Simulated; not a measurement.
# Simulated STM of 1T-SbSCl, 3 layers, AB, part 3 of 3

Wanted: filled- and empty-state images of 1T-SbSCl, 3 layers, AB.

Plane-wave DFT, PBE-D4, built-in PAW (the session's first sound run).

So far. Step 2 (Relaxation): The lattice constant a goes from 3.980 to 3.887 Å.

### Step 3. Images and spectra (continued)

Level of this step: plane-wave DFT, PBE-D4, built-in PAW; Tersoff-Hamann images.

Projected DOS per atom over height of the atomic layer and energy from the Fermi level. Layers: Cl Sb S Cl Sb S Cl Sb S from below.

Ten even steps from '0' (0.00 states/eV) to '9' (3.30 states/eV), each cell a mean:
```
042000000
162031000
052163021
041052163
031041162
010031041
000010031
000000020
000000000
000000000
001000000
223001000
001223000
000101224
406000101
706102000
401708102
311603909
522311502
221522311
221322522
222221322
```
Columns: height of the atomic layer (Å) from 8.5 to 24.5 (not evenly spaced); rows upwards: energy from the Fermi level (eV) from -4.97 to 3.92.

Band density in the ca plane at fractional y = 0.000, with atoms of Sb and Cl within 0.2 Å of it.

Ten even steps from '0' (-0.037 Å⁻³) to '9' (0.085 Å⁻³), each cell a mean:
```
33333333333333333333359822433333333333333333
33333333333333333333346875433333333333333333
33333333333333333333334554333433333333333333
33333333333333333334433333345543333333333333
33333333333333333345543333455554333333333333
33333333333333333344443333345543333333333333
33333333333333333333333343334443333333333333
33333333333333333333335675333333333333333333
33333333333333333333358954433333333333333333
33333333333333333333369700433333333333333333
```
Columns run along c (16.0 Å, from fractional 0.04 to 0.53 of the cell), rows up along a (3.9 Å). Atoms in or near the plane, at fractional coordinates: Sb at (0.31, 0.00), Cl at (0.44, 0.00).

Band density in the ca plane at fractional y = 0.000, with atoms of Sb and Cl within 0.2 Å of it.

Values in Å⁻³, 6 rows by 16 columns, each cell a mean:
```
0.00 0.00 0.00 0.00 0.00 0.00 0.07 0.03 0.01 0.01 0.01 0.10 0.07 0.00 0.01 0.01
0.00 0.00 0.00 0.00 0.00 0.01 0.02 0.04 0.02 0.02 0.01 0.04 0.02 0.01 0.01 0.02
0.00 0.00 0.00 0.00 0.00 0.03 0.01 0.01 0.04 0.04 0.01 0.00 0.01 0.02 0.02 0.03
0.00 0.00 0.00 0.00 0.00 0.03 0.01 0.01 0.03 0.03 0.01 0.01 0.01 0.02 0.02 0.03
0.00 0.00 0.00 0.00 0.00 0.01 0.03 0.05 0.01 0.01 0.01 0.07 0.03 0.01 0.01 0.01
0.00 0.00 0.00 0.00 0.00 0.00 0.08 0.00 0.01 0.00 0.01 0.08 0.08 0.01 0.01 0.00
```
Columns run along c (16.0 Å, from fractional 0.09 to 0.57 of the cell), rows up along a (3.9 Å). Atoms in or near the plane, at fractional coordinates: Sb at (0.31, 0.00), Cl at (0.44, 0.00).

Band density in the ca plane at fractional y = 0.000, with atoms of Sb and Cl within 0.2 Å of it.

Ten even steps from '0' (0.00 Å⁻³) to '9' (0.46 Å⁻³), each cell a mean:
```
00000000000000000000012200100000013878730000
00000000000000000000001221100000002587410000
00000000000000000000000111111100000122100000
00000000000000000011210000112210000000000011
00000000000000000012221000122221000000001111
00000000000000000012210000122211000000000111
00000000000000000001110000111110000011000001
00000000000000000000001111110000001354200000
00000000000000000000002211100000003799620000
00000000000000000000012100000000014735831000
```
Columns run along c (16.0 Å, from fractional 0.04 to 0.53 of the cell), rows up along a (3.9 Å). Atoms in or near the plane, at fractional coordinates: Sb at (0.31, 0.00), Cl at (0.44, 0.00).

Over the biases and setpoints the corrugation runs from 0.085 to 1.0 Å.

### Step 4. The same run with other settings

A run with a changed input: it repeats the earlier run that gave the images with kpoints.mp_grid.grid from [18, 18, 1] to [5, 5, 1]; its output block differs too.

Input file input.yaml:

```yaml
crystal:
  lattice:
    - [3.8872985322, 0.0, 0.0]
    - [-1.9436492661, 3.366499281, 0.0]
    - [0.0, 0.0, 33.0246157056]
  atoms:
    - { symbol: Cl, position: [0.6666666667, 0.3333333333, 0.2573837672] }
    - { symbol: Sb, position: [0.0, 0.0, 0.3107094411] }
    - { symbol: S, position: [0.3333333333, 0.6666666667, 0.3540316035] }
    - { symbol: Cl, position: [0.0, 0.0, 0.4422161899] }
    - { symbol: Sb, position: [0.3333333333, 0.6666666667, 0.4953769865] }
    - { symbol: S, position: [0.6666666667, 0.3333333333, 0.5387156728] }
    - { symbol: Cl, position: [0.6666666667, 0.3333333333, 0.6458744384] }
    - { symbol: Sb, position: [0.0, 0.0, 0.6992048404] }
    - { symbol: S, position: [0.3333333333, 0.6666666667, 0.7426162328] }
kpoints:
  mp_grid: { grid: [5, 5, 1] }
hamiltonian:
  xc: pbe
  dispersion: d4
scf:
  occupations: { method: fermi_dirac, width: 0.05 }
  convergence: { dr2_threshold: 1.0e-09 }
  n_extra_bands: 16
efield:
  axis: 3
  dipole_correction: true
  ramp_position: 0.97
  ramp_width: 0.06
output:
  band_densities: [{ e_range: [-2.0, 0] }, { e_range: [0, 2.0] }]
  write_potential: true
  write_density: true
  volumetric_format: npy
```

Started as:

```bash
$ dft run input.yaml --threads 2 --pin off --max-ram 3072MiB --backend cpu --events-out ev --progress --plain --runs-dir out
```

Numbers of over 12 decimals in the logs are rounded to 6 here.

What it wrote:

```text
[...]
Crystal: 9 atoms, lattice volume = 432.180 Å³
Basis set: ecut = 420 eV, 8535 PW (Γ)
Bands: 58, of which v1, the nominal top of the filled ones, is band 42 counted from 1 (41 counted from 0)
Symmetry: 6 space group operations
[...]
k-points: 5 of 25 (time reversal used)
[...]
SCF iter   1: F=—  HF=-25405.019129 eV  |F-HF|=—  |Δ(HF+E_count)|=         —  Δρ=1.60e-3  dr2=3.34e-2  ethr=1.77e-3  p=0.064 e·Å  D=2.66e-2 V/Å  ΔV_dip=-0.88 eV  dr2_dipole=8.34e-4  V_vac-E_F(+/−)=5.11/5.98 eV  ⟨swp⟩=12.0  Hψ=1607  notcnv=0  defer=4
[...]
SCF iter  12: F=-25405.015334 eV  HF=-25405.015334 eV  |F-HF|=1.02e-10  |Δ(HF+E_count)|=  9.64e-10  Δρ=1.24e-7  dr2=1.34e-10  ethr=1.19e-12  p=0.094 e·Å  D=3.93e-2 V/Å  ΔV_dip=-1.30 eV  dr2_dipole=1.90e-13  V_vac-E_F(+/−)=4.98/6.28 eV  ⟨swp⟩=13.4  Hψ=1157  notcnv=0
SCF 1 converged in 12 iterations: F = -25405.015334 eV  dr2 = 1.34e-10
[...]
SCF converged after 12 iterations
Free energy (F): -25405.015334 eV
[...]
Internal energy: -25405.015195 eV  (E = F + TS)
E sigma→0 (E₀):  -25405.015265 eV
Entropy (-TS):   -0.000139 eV (-0.015 meV/atom)
Fermi energy:    0.798504 eV
Dipole field:    D = 0.039337 V/Å  (p = 0.093953 e·Å, saw-weighted, corrected)
Work function:   Φ+ = 4.9773 eV   Φ− = 6.2765 eV
[...]
--- Band table (eV; the first three rows and the last of 5) ---
  k-point 0: bands = [... 38 lower, -1.0770, -0.8698, -0.3810, 0.2224, 1.1071, 1.5553, 1.9315, 2.4100, ... 12 higher]
  k-point 1: bands = [... 38 lower, -1.1528, -0.4671, -0.0276, 0.3896, 1.8130, 2.2299, 2.6999, 2.8714, ... 12 higher]
  k-point 2: bands = [... 38 lower, -1.3235, -1.1081, -0.7388, -0.2257, 1.9628, 2.3893, 2.8390, 3.3656, ... 12 higher]
  k-point 4: bands = [... 38 lower, -1.3396, -0.7824, -0.3880, 0.1103, 2.8406, 3.1213, 3.2637, 3.4998, ... 12 higher]
--- Band densities, each state counted as filled ---
  window                                       electrons  max residual (eV)  cut levels
  e_range: [-2, 0]                              6.640000             3.8e-6           0
  e_range: [0, 2]                               3.280000             3.8e-4           0
```

The job ended after 10 s (2 threads of AMD EPYC 7R43, shared host; peak memory 0.71 GiB; 19 s of CPU time).

| quantity | this run | earlier run | difference |
| --- | --- | --- | --- |
| dipole along the normal (e·Å) | 0.09395 | 0.09782 | -0.0039 |
| decay constant at -2 V (Å⁻¹) | 1.366 | 1.352 | 0.014 |
| corrugation at -2 V, setpoint from 2.5 Å (Å) | 0.5874 | 0.6159 | -0.028 |
| decay constant at +2 V (Å⁻¹) | 1.087 | 1.052 | 0.035 |
| corrugation at +2 V, setpoint from 2.5 Å (Å) | 0.2580 | 0.3571 | -0.099 |

What moves beyond 0.01 in its unit (for the dipole 0.5 % and 5e-5 e·Å, for corrugations under 0.1 Å a tenth of their size): corrugation at +2 V, setpoint from 2.5 Å (-0.0991 Å), dipole along the normal (-0.00386 e·Å), decay constant at +2 V (+0.0353 Å⁻¹), corrugation at -2 V, setpoint from 2.5 Å (-0.0285 Å) and decay constant at -2 V (+0.014 Å⁻¹).

The change shows in the results, which are not taken further.

### Step 5. A changed input

An input spoilt on purpose, to show how the run answers: it repeats the earlier run that gave the images with efield.ramp_width from 0.06 to 0.9, and scf.max_iter set to 50; its output block differs too.

input.yaml, as its differences from that of step 4:

```diff
@@ -16,3 +16,3 @@
 kpoints:
-  mp_grid: { grid: [5, 5, 1] }
+  mp_grid: { grid: [18, 18, 1] }
 hamiltonian:
@@ -24,2 +24,3 @@
   n_extra_bands: 16
+  max_iter: 50
 efield:
@@ -28,3 +29,3 @@
   ramp_position: 0.97
-  ramp_width: 0.06
+  ramp_width: 0.9
 output:
```

What it wrote:

```text
scf.n_extra_bands = 16 over 42 filled bands (N_el = 84.0): the run solves 58 bands
Engine: dft, x86_64-unknown-linux-gnu
Pseudopotentials: kind: paw
Pseudopotential: Cl, paw, valence charge 7, recommended cutoff 420 eV (normal), Cl.paw
Pseudopotential: Sb, paw, valence charge 15, recommended cutoff 420 eV (normal), Sb.paw
Pseudopotential: S, paw, valence charge 6, recommended cutoff 420 eV (normal), S.paw
Functional definition: PBE
  parameter kappa = 0.804
  parameter beta = 0.066725
  exchange = pbe_x(kappa = kappa, mu = beta*pi^2/3)
  correlation = pbe_c(beta = beta)
Crystal: 9 atoms, lattice volume = 432.180 Å³
Basis set: ecut = 420 eV, 8535 PW (Γ)
Bands: 58, of which v1, the nominal top of the filled ones, is band 42 counted from 1 (41 counted from 0)
Symmetry: 6 space group operations
Space group: P3m1 (ITA 156), of the structure as read, at distance tolerance 7.6e-5 Å
k-points: 37 of 324 (time reversal used)
Non-local potential: Cl, projectors of the file, l = 0: 2, l = 1: 2, l = 2: 2
Non-local potential: Sb, projectors of the file, l = 0: 2, l = 1: 2, l = 2: 2, l = 3: 2
Non-local potential: S, projectors of the file, l = 0: 2, l = 1: 2, l = 2: 2
PAW form: soft (Blöchl's): semilocal exchange-correlation on the pseudo side does not see the compensation charge
PAW one-centre angular grid: Cl, 110 points (default); XC on 64 Gauss nodes
PAW one-centre angular grid: Sb, 590 points (default); XC on 64 Gauss nodes
PAW one-centre angular grid: S, 110 points (default); XC on 64 Gauss nodes
Initial density: superposition of atomic densities (neutral atoms: chi_scale 0, normalization atom), corrected by the library's trained network
Initial wavefunctions: pseudopotential atomic-orbital guess
Functional: x = pbe(κ = 0.804, μ = 0.219515), c = pbe(β = 0.066725)
Error: efield: ion 0 (Cl) at fractional coordinate 0.2574 along the field axis lies inside the sawtooth ramp with 2 of the planes that the density is read on at each end, [0.9611, 0.8789] — the ramp must sit in vacuum (an ion there feels the fictitious reversed slope); set or move the ramp (efield.ramp_position / ramp_width) or move the geometry
```

Wall time 0.76 s (2 threads); peak memory 0.63 GiB.

The input was rejected at the start.

The program's message: “Error: efield: ion 0 (Cl) at fractional coordinate 0.2574 along the field axis lies inside the sawtooth ramp with 2 of the planes that the density is read on at each end, [0.9611, 0.8789] — the ramp m …”

The fault put into the input: a ramp so wide that it reaches the atoms.

### Step 6. What came out

* filled states, sample bias -0.8 V, setpoint the mean density at 2.5 Å: corrugation 0.30 Å, highest over S
* filled states, sample bias -0.8 V, setpoint the mean density at 4 Å: corrugation 0.085 Å, highest over S
* filled states, sample bias -2 V, setpoint the mean density at 2.5 Å: corrugation 0.62 Å, highest over S
* filled states, sample bias -2 V, setpoint the mean density at 4 Å: corrugation 0.24 Å, highest over S
* filled states, sample bias -3 V, setpoint the mean density at 2.5 Å: corrugation 0.60 Å, highest over S
* filled states, sample bias -3 V, setpoint the mean density at 4 Å: corrugation 0.24 Å, highest over S
* empty states, sample bias +0.8 V, setpoint the mean density at 2.5 Å: corrugation 1.0 Å, highest over Sb
* empty states, sample bias +0.8 V, setpoint the mean density at 4 Å: corrugation 0.16 Å, highest over Sb
* empty states, sample bias +2 V, setpoint the mean density at 2.5 Å: corrugation 0.36 Å, highest over S
* empty states, sample bias +2 V, setpoint the mean density at 4 Å: corrugation 0.13 Å, highest over S
* empty states, sample bias +3 V, setpoint the mean density at 2.5 Å: corrugation 0.41 Å, highest over S
* empty states, sample bias +3 V, setpoint the mean density at 4 Å: corrugation 0.13 Å, highest over S

**Reading.** The bright spots lie over S in the filled states and over Sb or, by bias and height, over S in the empty states, with corrugations from 0.085 to 1.0 Å. Between 3 and 5 Å the density falls as exp(−2κz) with κ from 1.04 to 1.37 Å⁻¹, so the current drops by a factor of 7.9 to 16 per ångström. Biases count from the Fermi level of the run, which lies in the gap, so windows that don't reach a band edge give no image. The Tersoff-Hamann model takes an s-wave tip and leaves out forces between tip and sample. Images nearer than 3 Å are at the edge of what it can describe. Spin-orbit coupling is left out, which matters for the bands of elements this heavy.

[Logs are printed without paths, hosts, clocks, repeated set-up lines and the standing remarks that a program may print on its own settings, such as how far it seeks lower states.]

[Hosts, paths, dates, database ids (printed as entryN), source tags and the programs' standing remarks are cut or masked in the printed files.]
